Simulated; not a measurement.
# 1T-FeClBr bilayer (like faces together) in a perpendicular field

Aim: how the 1T-FeClBr bilayer (like faces together) screens a field along its normal, and what the field does to its bands. A positive field points along +c.

Calculated with an electronic-structure code; plane-wave DFT, PBEsol+U-D3(BJ), built-in PAW.

**1. Starting point**

The cell holds 6 atoms: 2 Br, 2 Fe and 2 Cl. Its edges and angles: a = 3.472 Å, b = 3.472 Å, c = 47.431 Å, α = 90.0°, β = 90.0°, γ = 120.0°. Regions: layer 1: 1T-FeClBr, 3 atoms (1 Br, 1 Fe and 1 Cl); layer 2: 1T-FeClBr, 3 atoms (1 Br, 1 Fe and 1 Cl). Vacuum lies along c.

**2. Relaxation**

The starting cell is a guess, so the in-plane lattice and the atoms are relaxed first, with the slab cut off from its images along the normal.

Contents of input.yaml:

```yaml
crystal:
  lattice:
    - [3.471932, 0.0, 0.0]
    - [-1.735966, 3.0067813122, 0.0]
    - [0.0, 0.0, 47.4310423594]
  atoms:
    - { symbol: Br, position: [0.6666666667, 0.3333333333, 0.4132314835] }
    - { symbol: Fe, position: [0.0, 0.0, 0.4438027039], spin: 4.0 }
    - { symbol: Cl, position: [0.3333333333, 0.6666666667, 0.4673209796] }
    - { symbol: Br, position: [0.0, 0.0, 0.5867685165] }
    - { symbol: Fe, position: [0.3333333333, 0.6666666667, 0.5561972961], spin: 4.0 }
    - { symbol: Cl, position: [0.6666666667, 0.3333333333, 0.5326790204] }
  periodic: [true, true, false]
magnetization:
  spin_polarized: true
kpoints:
  mp_grid: { grid: [12, 12, 1] }
hamiltonian:
  xc: pbesol
  dispersion: d3bj
  hubbard: { sites: [{ species: Fe, l: d, u_eff: 2.0 }] }
scf:
  occupations: { method: fermi_dirac, width: 0.05 }
  convergence: { dr2_threshold: 1.0e-09 }
relax:
  f_tol: 0.004
  max_steps: 90
  cell: {}
output:
  write_potential: true
  write_density: true
  volumetric_format: npy
```

The run is started by

```sh
> dft run input.yaml --threads 4 --pin off --max-ram 12288MiB --backend cpu --events-out ev --progress --plain --runs-dir out
```

Numbers of over 12 decimals in the logs are rounded to 6 here.

Log:

```text
Warning: relax.cell: scf.convergence.dr2_threshold = 1e-9 eV is looser than the 1.8052121585e-10 eV advised for a relaxation that steers and ends on the stress (1e-10 eV for each atom of the cell: 6, times the square of relax.cell.stress_2d_tol = 0.05 N/m over 18.2 Å (the atoms' height at the walk's start and 5 Å past either face), 2.743e-2 GPa, over a crystal's default 0.05). What an SCF threshold leaves in a stress goes as its square root, and in the free energy as the threshold itself, and one threshold admits the most on a small cell: [figures from the program's tests cut] Set scf.convergence.dr2_threshold to 1.8052121585e-10 eV or tighter. [rest of the remark cut]
Br: projections on atomic orbitals take those of the free atom [Ar 3d10] 4s2 4p5, of charge +0.00 (hamiltonian.pseudopotentials.projection_atoms); the dataset's partial waves leave at most 2.8e-6 of an orbital's norm unspanned inside its sphere
Fe: projections on atomic orbitals take those of the free atom [Ne] 3s2 3p6 3d6 4s2, of charge +0.00 (hamiltonian.pseudopotentials.projection_atoms); the dataset's partial waves leave at most 1.1e-6 of an orbital's norm unspanned inside its sphere
Cl: projections on atomic orbitals take those of the free atom [Ne] 3s2 3p5, of charge +0.00 (hamiltonian.pseudopotentials.projection_atoms); the dataset's partial waves leave at most 2.1e-7 of an orbital's norm unspanned inside its sphere
Engine: dft, aarch64-unknown-linux-gnu
Pseudopotentials: kind: paw
Pseudopotential: Br, paw, valence charge 7, recommended cutoff 420 eV (normal), Br.paw
Pseudopotential: Fe, paw, valence charge 16, recommended cutoff 420 eV (normal), Fe.paw
Pseudopotential: Cl, paw, valence charge 7, recommended cutoff 420 eV (normal), Cl.paw
Functional definition: PBEsol
  exchange = pbesol_x
  correlation = pbesol_c
Crystal: 6 atoms, lattice volume = 495.149 Å³
Basis set: ecut = 420 eV, 9645 PW (Γ), exchange–correlation on 48×48×640 points (8 copies of the dense FFT grid, shifted against one another)
Bands: 41, of which v1, the nominal top of the filled ones, is band 30 counted from 1 (29 counted from 0)
Symmetry: 6 space group operations
Space group: P3m1 (ITA 156), of the structure as read, at distance tolerance 7.9e-5 Å
Magnetic group: BNS 156.49 (UNI 1279), of the structure as read, at distance tolerance 7.9e-5 Å
k-points: 19 of 144 (time reversal used)
Non-local potential: Br, projectors of the file, l = 0: 2, l = 1: 2, l = 2: 2
Non-local potential: Fe, projectors of the file, l = 0: 3, l = 1: 2, l = 2: 3, l = 3: 1
Non-local potential: Cl, projectors of the file, l = 0: 2, l = 1: 2, l = 2: 2
PAW form: soft (Blöchl's): semilocal exchange-correlation on the pseudo side does not see the compensation charge
PAW frozen core: Br, regenerated for the run's functional, and the local potential with it (the file was generated under x = pbe(κ = 0.804, μ = 0.219515), c = pbe(β = 0.066725))
PAW frozen core: Fe, regenerated for the run's functional, and the local potential with it (the file was generated under x = pbe(κ = 0.804, μ = 0.219515), c = pbe(β = 0.066725))
PAW frozen core: Cl, regenerated for the run's functional, and the local potential with it (the file was generated under x = pbe(κ = 0.804, μ = 0.219515), c = pbe(β = 0.066725))
PAW one-centre angular grid: Br, 110 points (default); XC on 64 Gauss nodes
PAW one-centre angular grid: Fe, 590 points (default); XC on 64 Gauss nodes
PAW one-centre angular grid: Cl, 110 points (default); XC on 64 Gauss nodes
Initial density: superposition of atomic densities (neutral atoms: chi_scale 0, normalization atom)
Starting moments: Σ|m| = 8 μB on 2 of 6 sites
Initial wavefunctions: pseudopotential atomic-orbital guess
Functional: x = pbesol(κ = 0.804, μ = 0.123457), c = pbesol(β = 0.046)
iter 1 solved again at ethr=1.59e-3 eV; its pass at ethr=3.10e-3 eV (dr2=9.52e-1 eV) is discarded
SCF iter   1: F=—  HF=-16493.607071 eV  |F-HF|=—  |Δ(HF+E_count)|=         —  Δρ=9.64e-3 (↑7.45e-3 ↓9.64e-3)  dr2=9.60e-1  dr2_m=1.39e-1  M=8.000 μB ∫|m|=8.017 μB  β_m=0.30  ethr=1.59e-3  ⟨swp⟩=1.5  Hψ=14544  notcnv=0
preconditioner: auto → none  [metal: Δε(μ)=0.009 eV  Ē_g=10.902 eV  σ=0.050 eV  W_gap=0.04  n_scr=28 (ndim 8)  ℏωp=11.1 eV  f_vac=0.746  D(μ)=4.31/eV (n_scr^D=18)  sad-step TF]
SCF iter   2: F=—  HF=-16493.582124 eV  |F-HF|=—  |Δ(HF+E_count)|=   2.49e-2  Δρ=6.37e-3 (↑5.13e-3 ↓6.37e-3)  dr2=4.18e-1  dr2_m=6.57e-2  M=8.000 μB ∫|m|=8.021 μB  β_m=0.30  ethr=1.59e-3  ⟨swp⟩=3.6  Hψ=2596  notcnv=0
SCF iter   3: F=—  HF=-16493.592036 eV  |F-HF|=—  |Δ(HF+E_count)|=   9.91e-3  Δρ=7.99e-3 (↑2.69e-3 ↓7.99e-3)  dr2=1.23e0  dr2_m=9.02e-2  M=8.000 μB ∫|m|=8.025 μB  β_m=0.30  ethr=6.97e-4  ⟨swp⟩=3.7  Hψ=3200  notcnv=0  defer=76
SCF iter   4: F=—  HF=-16495.983397 eV  |F-HF|=—  |Δ(HF+E_count)|=    2.39e0  Δρ=7.11e-2 (↑1.70e-2 ↓7.11e-2)  dr2=1.98e2  dr2_m=5.03e0  M=6.052 μB ∫|m|=6.502 μB  β_m=0.30  ethr=6.97e-4  ⟨swp⟩=4.9  Hψ=4135  notcnv=0  defer=154
SCF iter   5: F=—  HF=-16493.857374 eV  |F-HF|=—  |Δ(HF+E_count)|=    2.13e0  Δρ=3.39e-2 (↑1.02e-2 ↓3.39e-2)  dr2=4.34e1  dr2_m=8.18e-1  M=8.000 μB ∫|m|=8.035 μB  β_m=0.30  ethr=6.97e-4  ⟨swp⟩=3.7  Hψ=3077  notcnv=0  defer=171
SCF iter   6: F=—  HF=-16493.712993 eV  |F-HF|=—  |Δ(HF+E_count)|=   1.44e-1  Δρ=2.78e-2 (↑1.23e-2 ↓2.78e-2)  dr2=3.99e1  dr2_m=4.13e-1  M=8.000 μB ∫|m|=8.038 μB  β_m=0.30  ethr=6.97e-4  ⟨swp⟩=2.9  Hψ=2509  notcnv=0  defer=178
SCF iter   7: F=—  HF=-16519.173713 eV  |F-HF|=—  |Δ(HF+E_count)|=    2.55e1  Δρ=1.53e-1 (↑6.41e-2 ↓1.53e-1)  dr2=8.60e2  dr2_m=2.19e1  M=2.161 μB ∫|m|=3.637 μB  β_m=0.30  ethr=6.97e-4  ⟨swp⟩=8.7  Hψ=6813  notcnv=0  defer=158
SCF iter   8: F=—  HF=-16493.903994 eV  |F-HF|=—  |Δ(HF+E_count)|=    2.53e1  Δρ=5.76e-2 (↑1.67e-2 ↓5.76e-2)  dr2=1.06e2  dr2_m=3.26e0  M=7.050 μB ∫|m|=7.095 μB  β_m=0.30  ethr=6.97e-4  ⟨swp⟩=5.8  Hψ=4706  notcnv=0  defer=189
SCF iter   9: F=—  HF=-16493.264439 eV  |F-HF|=—  |Δ(HF+E_count)|=   6.40e-1  Δρ=2.48e-2 (↑1.63e-2 ↓2.48e-2)  dr2=4.54e-1  dr2_m=1.89e0  M=7.999 μB ∫|m|=8.020 μB  β_m=1.00  ethr=6.97e-4  ⟨swp⟩=5.3  Hψ=3758  notcnv=0  defer=133
SCF iter  10: F=—  HF=-16493.490059 eV  |F-HF|=—  |Δ(HF+E_count)|=   2.26e-1  Δρ=6.88e-3 (↑4.15e-3 ↓6.88e-3)  dr2=7.26e-1  dr2_m=1.24e-2  M=8.000 μB ∫|m|=8.032 μB  β_m=1.00  ethr=6.97e-4  ⟨swp⟩=2.9  Hψ=3295  notcnv=0  defer=181
SCF iter  11: F=—  HF=-16493.907909 eV  |F-HF|=—  |Δ(HF+E_count)|=   4.18e-1  Δρ=3.97e-2 (↑2.28e-3 ↓3.97e-2)  dr2=3.89e1  dr2_m=1.73e0  M=8.000 μB ∫|m|=8.046 μB  β_m=0.30  ethr=6.97e-4  ⟨swp⟩=3.6  Hψ=2667  notcnv=0  defer=181
[...]
SCF iter  53: F=—  HF=-16495.276258 eV  |F-HF|=—  |Δ(HF+E_count)|=   1.33e-9  Δρ=8.67e-7 (↑2.88e-7 ↓8.67e-7)  dr2=5.29e-9  dr2_m=1.11e-9  M=8.000 μB ∫|m|=8.027 μB  β_m=0.48  ethr=8.11e-11  ⟨swp⟩=2.8  Hψ=5852  notcnv=0  defer=357
iter 54 met the thresholds in force, and the SCF goes on: an eigenvalue changes by 0.31 meV, over its tolerance of 0.06 meV (output.eigenvalues, Limitations)
SCF iter  54: F=-16495.276258 eV  HF=-16495.276258 eV  |F-HF|=1.46e-10  |Δ(HF+E_count)|=   2.96e-9  Δρ=3.77e-7 (↑2.60e-7 ↓3.77e-7)  dr2=9.44e-10  dr2_m=2.97e-10  M=8.000 μB ∫|m|=8.027 μB  β_m=0.54  ethr=1.67e-12  ⟨swp⟩=2.3  Hψ=11623  notcnv=0
iter 55 met the thresholds in force, and the SCF goes on: an eigenvalue changes by 0.24 meV, over its tolerance of 0.06 meV (output.eigenvalues, Limitations)
SCF iter  55: F=-16495.276258 eV  HF=-16495.276258 eV  |F-HF|=4.55e-10  |Δ(HF+E_count)|=  4.62e-10  Δρ=2.75e-7 (↑1.38e-7 ↓2.75e-7)  dr2=6.43e-10  dr2_m=1.16e-10  M=8.000 μB ∫|m|=8.027 μB  β_m=1.00  ethr=1.57e-12  ⟨swp⟩=1.4  Hψ=10022  notcnv=0
Mixer restart at iter 55: flushing history
SCF iter  56: F=-16495.276258 eV  HF=-16495.276258 eV  |F-HF|=9.30e-9  |Δ(HF+E_count)|=   2.15e-9  Δρ=4.80e-7 (↑3.69e-7 ↓4.80e-7)  dr2=9.38e-9  dr2_m=5.73e-11  M=8.000 μB ∫|m|=8.027 μB  β_m=1.00  ethr=1.07e-12  ⟨swp⟩=3.8  Hψ=7651  notcnv=0  defer=357  κ⁻¹=1.0e0(r=1)
SCF iter  57: F=-16495.276258 eV  HF=-16495.276258 eV  |F-HF|=3.46e-10  |Δ(HF+E_count)|=   1.97e-9  Δρ=1.06e-7 (↑3.93e-8 ↓1.06e-7)  dr2=1.23e-10  dr2_m=1.54e-11  M=8.000 μB ∫|m|=8.027 μB  ethr=1.07e-12  ⟨swp⟩=1.5  Hψ=10751  notcnv=0
WARN: dispersion: an atom stands within reach of a switch of its C6 between two reference coordination numbers of its element: through that C6 alone, e_disp changes by 0.025 eV or more while the distances to its neighbours run over a stretch of 0.05 Å that contains this geometry (sites counted from 0 in the run's list of atoms or, in a supercell that it derives, in that cell's: here a list of 6) — site 1 (Fe): coordination number 5.300 (about 5.01 to 5.59 with every neighbour 0.05 Å farther or nearer), switch near 5.393 between the references 1.648 (weight 1.00) and 9.138 (weight 0.00), e_disp changing by some 0.11 eV; [rest of the remark cut]
SCF 1 converged in 57 iterations: F = -16495.276258 eV  dr2 = 1.23e-10
iter 1 solved again at ethr=1.00e-12 eV; its pass at ethr=1.67e-6 eV (dr2=1.23e-10 eV) is discarded
SCF iter   1: F=—  HF=-16495.276258 eV  |F-HF|=—  |Δ(HF+E_count)|=         —  Δρ=1.06e-7 (↑3.97e-8 ↓1.06e-7)  dr2=1.23e-10  dr2_m=1.54e-11  M=8.000 μB ∫|m|=8.027 μB  ethr=1.00e-12  ⟨swp⟩=1.6  Hψ=47539  notcnv=0
preconditioner: auto → Resta (q_TF=auto, 1.896 Å⁻¹)  ε∞=2.1  [insulator: Δε(μ)=1.068 eV  Ē_g=10.233 eV  σ=0.050 eV  W_gap=1.00  n_scr=28 (ndim 8)  ℏωp=10.7 eV  f_vac=0.742  D(μ)=0.00/eV (n_scr^D=0)  ε∞_Penn≈2.1  vacuum switching on, ρ_ref=7.6e-3 e/Å³]
spin=Collinear: Resta preconditioning applied to the charge; magnetization (m = ρ↑ − ρ↓) channel mixes plain (no charge-response kernel on spin).
SCF iter   2: F=—  HF=-16495.274013 eV  |F-HF|=—  |Δ(HF+E_count)|=   2.25e-3  Δρ=6.07e-4 (↑4.10e-4 ↓6.07e-4)  dr2=2.19e-3  dr2_m=7.43e-5  M=8.000 μB ∫|m|=8.027 μB  ethr=1.67e-6  ⟨swp⟩=1.9  Hψ=30374  notcnv=0
SCF iter   3: F=—  HF=-16495.274811 eV  |F-HF|=—  |Δ(HF+E_count)|=   7.98e-4  Δρ=9.91e-5 (↑6.69e-5 ↓9.91e-5)  dr2=9.17e-5  dr2_m=1.45e-5  M=8.000 μB ∫|m|=8.027 μB  ethr=1.67e-6  ⟨swp⟩=1.4  Hψ=17782  notcnv=0
SCF iter   4: F=—  HF=-16495.276258 eV  |F-HF|=—  |Δ(HF+E_count)|=   1.45e-3  Δρ=8.22e-6 (↑5.68e-6 ↓8.22e-6)  dr2=4.72e-6  dr2_m=5.79e-8  M=8.000 μB ∫|m|=8.027 μB  ethr=2.78e-7  ⟨swp⟩=1.1  Hψ=13321  notcnv=0
a single-point calculation of the run's input, under the relaxation's own `scf.mixing.negative_modes` where the relaxation goes by `scf.lower_state_search: light` itself or types `scf.max_iter`, was made at the relaxed geometry, from the atoms, in 61 SCF iterations in all. It converged +2.3 meV from the relaxation's final energy, with moments (0.14, 3.48, 0.12, 0.14, 3.48, 0.12 Bohr magnetons, atom by atom), which does not count as lower, and the relaxation's result stands. No further magnetic order was relaxed to its end, and one can end lower (see `relax.adjacent_minimum`).
SCF converged after 4 iterations
Magnetization: -0.0000 μB (30.0000 up, 30.0000 down)
Absolute magnetization: 8.0089 μB (∫|ρ↑−ρ↓|, with the PAW one-centre terms)
Spin contamination: 4.0141 ħ² per cell (⟨S²⟩ above its minimum at these occupations)
Per-site moments (μB) at R_I (Å): [(0.134637, 1.065047), (3.476214, 1.011126), (0.117626, 1.011126), (-0.134700, 1.065114), (-3.476418, 1.011202), (-0.116889, 1.011202)]
Free energy (F): -16495.278554 eV
Harris-Foulkes:  -16495.278554 eV  (|F-HF|=2.66e-10)
Internal energy: -16495.278551 eV  (E = F + TS)
E sigma→0 (E₀):  -16495.278553 eV
Entropy (-TS):   -0.000003 eV (-0.001 meV/atom)
Fermi energy:    -5.440812 eV
--- Per-component energies (eV) ---
  E_band       = -1573.936842
  E_kinetic    = 1269.469312
  E_local      = -251327.589993  (includes V_loc(G=0)·N_el)
  E_nonlocal   = 665.153676
  E_hartree    = 124600.521607
  E_xc         = -960.670533
  E_vxc        = -741.902261  (∫ρ·V_xc dr)
  E_hubbard    = 0.805001  (on-site DFT+U / exact-exchange correction)
  E_vhub       = -11.145444  (the Hubbard potential's part of the band-sum identity)
  E_paw        = -8370.677900  (= ΣΔE_a)
  E_vpaw       = -628.962000  (= ΣTr[D̂ρ^β])
  E_aug_tail   = 0.001856  (compensation charges beyond the density's cutoff)
  E_ewald      = 117628.183665
  E_disp       = -1.175050  (pairwise vdW)
  E_core_change = 0.699808  (= ΣΔE_core)
  E_smearing   = -0.000003  (= −TS)
  E_closure    = 0.000000  (closes the sum)
  Σ components = -16495.278554   (vs F -16495.278554, Δ=0.00e0)
--- Forces (eV/Å), atoms counted from 1 ---
  atom   1  Br     0.00044733    -0.00025827     0.00169694
  atom   2  Fe     0.00003470    -0.00002003     0.00007331
  atom   3  Cl    -0.00041085     0.00023720    -0.00373142
  atom   4  Br     0.00016575    -0.00009570    -0.00196263
  atom   5  Fe    -0.00053305     0.00030776     0.00005242
  atom   6  Cl     0.00029517    -0.00017042     0.00387267
  max |Σ_I F_I| component: 1.30e-6 eV/Å
--- 2D stress c σ (N/m, compression-positive) ---
       -0.023106      -0.013182       0.000000
       -0.013182      -0.038327       0.000000
        0.000000       0.000000      -0.000000
  P = ½ c Tr σ = -0.0307 N/m
--- Band table (eV; the first three rows and the last of 86) ---
  k-point 0 ↑: bands = [... 26 lower, -7.1935, -6.4322, -6.2667, -6.2415, -4.7266, -4.2821, -3.5714, -2.8954, ... 7 higher]
  k-point 1 ↑: bands = [... 26 lower, -7.2978, -6.5484, -6.3778, -6.2985, -4.6516, -4.2429, -3.6745, -2.9421, ... 7 higher]
  k-point 2 ↑: bands = [... 26 lower, -7.5330, -7.0876, -6.4162, -6.3313, -4.4984, -4.1851, -3.7973, -3.0132, ... 7 higher]
  k-point 42 ↓: bands = [... 26 lower, -8.1525, -6.7293, -6.5319, -6.0540, -4.9528, -3.9743, -3.5811, -2.7872, ... 7 higher]
  the weakly bound empty levels are not read free of the cell's end (hubbard_term)
--- Relaxed structure (28 steps of the walk, 23 accepted, 4 SCFs on fresh bases) ---
  F+E_penalty+E_count = -16495.27855441 eV   max|allowed force component| = 3.872e-3 eV/Å   (the final SCF, on the basis selected at the relaxed cell)
  cell:  # Å, volume = 533.0702 Å³
    - [3.618317, -0.027279, 0]
    - [-1.832783, 3.119915, 0]
    - [0, 0, 47.4310423594]
  atoms:
    - { symbol: Br, position: [0.668546, 0.331454, 0.409630] }
    - { symbol: Fe, position: [0.00142986, -0.00142986, 0.442099] }
    - { symbol: Cl, position: [0.336234, 0.663766, 0.469903] }
    - { symbol: Br, position: [-0.00223182, 0.00223182, 0.590374] }
    - { symbol: Fe, position: [0.330615, 0.669385, 0.557902] }
    - { symbol: Cl, position: [0.665406, 0.334594, 0.530092] }
```

Elapsed: 53 min, on 4 threads of Arm Neoverse V1, shared host; peak memory 6 GiB.

The steps of the relaxation (22 of 33):

| step | energy less that of the first step (eV) | largest force component (eV/Å) | volume (Å³) |
| --- | --- | --- | --- |
| 1 | 0.0000 | 2.3669 | 495.15 |
| 3 | -0.9218 | 2.1311 | 519.97 |
| 4 | -0.6180 | 1.1179 | 571.63 |
| 6 | -1.0328 | 0.4927 | 550.63 |
| 7 | -1.0930 | 0.0834 | 549.25 |
| 9 | -1.1083 | 0.1529 | 532.42 |
| 10 | -1.1112 | 0.0529 | 533.56 |
| 12 | -1.1119 | 0.0253 | 534.16 |
| 13 | -1.1120 | 0.0013 | 534.09 |
| 15 | -1.1164 | 0.0070 | 534.09 |
| 16 | -1.1163 | 0.0100 | 534.09 |
| 18 | -1.1164 | 0.0027 | 534.09 |
| 19* | -1.1164 | 0.0027 | 534.09 |
| 21 | -1.1925 | 0.0319 | 533.40 |
| 22 | -1.1946 | 0.0713 | 531.73 |
| 24 | -1.1956 | 0.0060 | 533.24 |
| 25 | -1.1957 | 0.0048 | 533.12 |
| 27* | -1.1979 | 0.0044 | 533.07 |
| 28 | -1.1979 | 0.0055 | 533.07 |
| 30 | -1.1979 | 0.0086 | 533.07 |
| 31 | -1.1979 | 0.0039 | 533.07 |
| 32* | -1.1979 | 0.0039 | 533.07 |

Relaxation steps marked * repeat the geometry before them on a plane-wave basis chosen anew for their cell, so energy and pressure can jump there. Other such steps can lie between the rows shown. Relaxation steps 4, 16, 17, 29, 30 were tried and not accepted.

| cell as run | before | after | change |
| --- | --- | --- | --- |
| a (Å) | 3.472 | 3.618 | +4.2 % |
| b (Å) | 3.472 | 3.618 | +4.2 % |
| γ (°) | 120.00 | 120.86 | +0.7 % |

The atoms that moved most (Å, along periodic axes as changes of fractional coordinates times the final cell, across vacuum about the mean position):

| atom | dx | dy | dz | length |
| --- | --- | --- | --- | --- |
| Br4 | -0.012 | 0.007 | 0.171 | 0.172 |
| Br1 | 0.010 | -0.006 | -0.171 | 0.171 |
| Cl3 | 0.016 | -0.009 | 0.122 | 0.124 |
| Cl6 | -0.007 | 0.004 | -0.123 | 0.123 |
| Fe5 | -0.015 | 0.009 | 0.081 | 0.083 |
| Fe2 | 0.008 | -0.005 | -0.081 | 0.081 |

Final coordinates:

```xyz
6
Lattice="3.6183 -0.0273 0.0000 -1.8328 3.1199 0.0000 0.0000 0.0000 47.4310" Properties=species:S:1:pos:R:3
Br    1.8115    1.0159   19.4292
Fe    0.0078   -0.0045   20.9692
Cl    0.0001    2.0617   22.2880
Br   -0.0122    0.0070   28.0020
Fe   -0.0306    2.0794   26.4619
Cl    1.7944    1.0258   25.1428
```

Numbers from this step:

```
site moments : 0.1346, 3.476, 0.1176, -0.1347, -3.476, -0.1169 μB
```

Site moment by atom:

| atom | site moment (μB) |
| --- | --- |
| Br1 | 0.13 |
| Fe2 | 3.48 |
| Cl3 | 0.12 |
| Br4 | -0.13 |
| Fe5 | -3.48 |
| Cl6 | -0.12 |

The lattice constant a goes from 3.472 to 3.618 Å.

[end of part 1 of 5]

[Logs are printed without paths, hosts, clocks, repeated set-up lines and the standing remarks that a program may print on its own settings, such as how far it seeks lower states.]

[Hosts, paths, dates, database ids (printed as entryN), source tags and the programs' standing remarks are cut or masked in the printed files.]

[Maps of the electrostatic potential energy from the program leave out the sawtooth potential of an applied field or a dipole correction, so their vacuum need not be flat; planar profiles and work functions include it.]
